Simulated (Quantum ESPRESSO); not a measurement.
# Dipole at the next field: 1T-SrI2, 1 layer

How the rows were computed: Quantum ESPRESSO 7.5, PBE, GBRV ultrasoft; sawtooth field along the normal with dipole correction, ions clamped, threshold 1e-9 Ry; cell area 20.245 Å².

```tsv
field (V/Å)	dipole (e Å a cell)
0	0.00000
0.1	0.05519
0.2	0.11043
```

To predict: What is the dipole at 0.4 V/Å, and what electrostatic thickness 4πα/A follows from the rows?

**Fit.** The slope is (0.11043 − (0.00000))/0.2 = 0.5521 e Å²/V, so 4πα/A = 180.95 × 0.5521/20.245 = 4.94 Å. Linear response gives p = 0.00000 + 0.5521 × (0.4) = 0.22086 e Å; a parabola through the three rows gives 0.22106.

What the calculation gave: p = 0.22094 e Å. The line misses by 0.0 % of the induced dipole and the parabola by 0.1 %. The response is linear over this range.

**Limits.** Electrons alone respond; local and semilocal functionals tend to overscreen.

Measured cost of this study's runs, whether or not they are used above (Quantum ESPRESSO's pw.x, SCF, PBE, SrI2, 3 atoms, k-mesh 6×6×1, cutoff 40 Ry): 4 runs, 24 to 29 s each, on 4 MPI ranks of Arm Neoverse V2, shared host.

[Logs are printed without paths, hosts, clocks, repeated set-up lines and the standing remarks that a program may print on its own settings, such as how far it seeks lower states.]
